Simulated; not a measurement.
# Simulated STM of Ru(0001)-(2x1)-Si surface alloy, part 3 of 3

What would an STM show on Ru(0001)-(2x1)-Si surface alloy at several biases?

Plane-wave DFT, PBE-D3(BJ), built-in PAW (the session's first sound run).

So far, work function, upper face (eV): step 2 (relaxing the slab) 4.60; step 3 (images and spectra) 4.58.

**4. Varying the input**

Level of this step: plane-wave DFT, PBE-D3(BJ), built-in PAW; Tersoff-Hamann images.

A run with a changed input: it repeats the earlier run that gave the images with kpoints.mp_grid.grid from [12, 24, 1] to [3, 6, 1]; its output block differs too.

input.yaml reads:

```yaml
crystal:
  lattice:
    - [5.4, 0.0, 0.0]
    - [1.35, 2.3382685902, 0.0]
    - [0.0, 0.0, 23.7152]
  atoms:
    - { symbol: Ru, position: [0.33333333, 0.66666667, 0.3584199163] }
    - { symbol: Ru, position: [0.83333333, 0.66666667, 0.3584199163] }
    - { symbol: Ru, position: [0.0, 0.0, 0.4485899339] }
    - { symbol: Ru, position: [0.5, 0.0, 0.4485899339] }
    - { symbol: Ru, position: [0.3280258024, 0.6719741976, 0.5373359229] }
    - { symbol: Ru, position: [0.8323601423, 0.6676398577, 0.5382946882] }
    - { symbol: Ru, position: [0.0136042899, -0.0136042899, 0.6294506353] }
    - { symbol: Si, position: [0.4985827934, 0.0014172066, 0.623924062] }
kpoints:
  mp_grid: { grid: [3, 6, 1] }
hamiltonian:
  xc: pbe
  dispersion: d3bj
scf:
  occupations: { method: fermi_dirac, width: 0.05 }
  convergence: { dr2_threshold: 1.0e-09 }
  n_extra_bands: 18
efield:
  axis: 3
  dipole_correction: true
  ramp_position: 0.97
  ramp_width: 0.06
output:
  band_densities: [{ e_range: [-0.7, 0] }, { e_range: [0, 0.7] }]
  write_potential: true
  write_density: true
  volumetric_format: npy
```

Launch:

```bash
> dft run input.yaml --threads 2 --pin off --max-ram 3072MiB --backend cpu --events-out ev --progress --plain --runs-dir out
```

Numbers of over 12 decimals in the logs are rounded to 6 here.

What it wrote:

```text
[...]
Crystal: 8 atoms, lattice volume = 299.444 Å³
Basis set: ecut = 420 eV, 5873 PW (Γ)
Bands: 76, of which v1, the nominal top of the filled ones, is band 58 counted from 1 (57 counted from 0)
Symmetry: 2 space group operations
[...]
k-points: 8 of 18 (time reversal used)
[...]
SCF iter   1: F=—  HF=-41787.337961 eV  |F-HF|=—  |Δ(HF+E_count)|=         —  Δρ=1.61e-2  dr2=6.23e0  ethr=1.77e-3  p=0.045 e·Å  D=2.71e-2 V/Å  ΔV_dip=-0.64 eV  dr2_dipole=1.60e0  V_vac-E_F(+/−)=4.04/4.68 eV  ⟨swp⟩=8.5  Hψ=2929  notcnv=0  defer=12
[...]
SCF iter  13: F=-41787.208688 eV  HF=-41787.208688 eV  |F-HF|=0.00e0  |Δ(HF+E_count)|=   2.17e-9  Δρ=1.46e-7  dr2=8.21e-11  ethr=1.00e-12  p=0.031 e·Å  D=1.86e-2 V/Å  ΔV_dip=-0.44 eV  dr2_dipole=4.68e-13  V_vac-E_F(+/−)=4.50/4.94 eV  ⟨swp⟩=13.8  Hψ=1930  notcnv=0
SCF 1 converged in 13 iterations: F = -41787.208688 eV  dr2 = 8.21e-11
[...]
SCF converged after 13 iterations
Free energy (F): -41787.208688 eV
[...]
Internal energy: -41787.124548 eV  (E = F + TS)
E sigma→0 (E₀):  -41787.166618 eV
Entropy (-TS):   -0.084140 eV (-10.517 meV/atom)
Fermi energy:    5.071120 eV
Dipole field:    D = 0.018621 V/Å  (p = 0.030814 e·Å, saw-weighted, corrected)
Work function:   Φ+ = 4.4959 eV   Φ− = 4.9375 eV
[...]
--- Band table (eV; the first three rows and the last of 8) ---
  k-point 0: bands = [... 54 lower, 4.0487, 4.3011, 4.7791, 5.1364, 5.2489, 5.3851, 5.5948, 5.6254, ... 14 higher]
  k-point 1: bands = [... 54 lower, 3.8223, 3.9084, 4.1383, 4.3476, 4.6410, 4.9598, 5.0975, 5.3092, ... 14 higher]
  k-point 2: bands = [... 54 lower, 4.3000, 4.4293, 5.1214, 5.1809, 5.2540, 5.2919, 5.4756, 5.6534, ... 14 higher]
  k-point 7: bands = [... 54 lower, 3.8850, 4.1759, 4.2798, 4.4708, 4.6084, 5.1105, 5.2555, 5.3548, ... 14 higher]
--- Band densities, each state counted as filled ---
  window                                       electrons  max residual (eV)  cut levels
  e_range: [-0.7, 0]                            3.444444             3.8e-6           0
  e_range: [0, 0.7]                             9.222222             4.5e-4           0
```

It took 4.4 s on 2 threads of AMD EPYC 9R45, shared host; peak memory 0.69 GiB.

| quantity | this run | earlier run | difference |
| --- | --- | --- | --- |
| work function, upper face (eV) | 4.496 | 4.576 | -0.080 |
| work function, lower face (eV) | 4.938 | 5.133 | -0.20 |
| dipole along the normal (e·Å) | 0.03081 | 0.03886 | -0.0080 |
| decay constant at -0.7 V (Å⁻¹) | 1.182 | 1.177 | 0.0051 |
| corrugation at -0.7 V, setpoint from 3.5 Å (Å) | 0.4568 | 0.4655 | -0.0086 |
| decay constant at +0.7 V (Å⁻¹) | 1.106 | 1.097 | 0.0092 |
| corrugation at +0.7 V, setpoint from 3.5 Å (Å) | 0.4647 | 0.4497 | 0.015 |

What moves beyond 0.01 in its unit (for the dipole 0.5 % and 5e-5 e·Å, for corrugations under 0.1 Å a tenth of their size): dipole along the normal (-0.00805 e·Å), work function, lower face (-0.196 eV), work function, upper face (-0.0804 eV) and corrugation at +0.7 V, setpoint from 3.5 Å (+0.015 Å).

The change shows in the results, which are not taken further.

**5. A changed input**

An input spoilt on purpose, to show how the run answers: it repeats the earlier run that gave the images with efield.axis from 3 to 0, and scf.max_iter set to 60; its output block differs too.

input.yaml: that of step 4 with these lines changed.

```diff
@@ -15,3 +15,3 @@
 kpoints:
-  mp_grid: { grid: [3, 6, 1] }
+  mp_grid: { grid: [12, 24, 1] }
 hamiltonian:
@@ -23,4 +23,5 @@
   n_extra_bands: 18
+  max_iter: 60
 efield:
-  axis: 3
+  axis: 0
   dipole_correction: true
```

What it wrote:

```text
Error: invalid value for `efield.axis`: must be in [1, 3]; got 0
```

Run time: 0.02 s. Hardware: 2 threads; peak memory 0.043 GiB.

The input was rejected at the start.

The program's message: “Error: invalid value for `efield.axis`: must be in [1, 3]; got 0”

The fault put into the input: an axis of 0, outside the range 1 to 3.

**6. Outcome**

```
work function                                                         : 4.58 eV
filled states, sample bias -0.2 V, setpoint the mean density at 3.5 Å : corrugation 0.60 Å, highest over Ru
filled states, sample bias -0.7 V, setpoint the mean density at 3.5 Å : corrugation 0.47 Å, highest over Ru
filled states, sample bias -1.5 V, setpoint the mean density at 3.5 Å : corrugation 0.40 Å, highest over Ru
empty states, sample bias +0.2 V, setpoint the mean density at 3.5 Å  : corrugation 0.32 Å, highest over Ru
empty states, sample bias +0.7 V, setpoint the mean density at 3.5 Å  : corrugation 0.45 Å, highest over Ru
empty states, sample bias +1.5 V, setpoint the mean density at 3.5 Å  : corrugation 0.48 Å, highest over Ru
```

What this shows: The bright spots lie over Ru in the filled states and over Ru in the empty states, with corrugations from 0.32 to 0.60 Å. Between 3 and 5 Å the density falls as exp(−2κz) with κ from 1.08 to 1.20 Å⁻¹, so the current drops by a factor of 8.6 to 11 per ångström. The Tersoff-Hamann model takes an s-wave tip and leaves out forces between tip and sample. The in-plane cell was held at the value typed in, not relaxed. Spin-orbit coupling is left out, which matters for the bands of elements this heavy.

[Logs are printed without paths, hosts, clocks, repeated set-up lines and the standing remarks that a program may print on its own settings, such as how far it seeks lower states.]

[Hosts, paths, dates, database ids (printed as entryN), source tags and the programs' standing remarks are cut or masked in the printed files.]
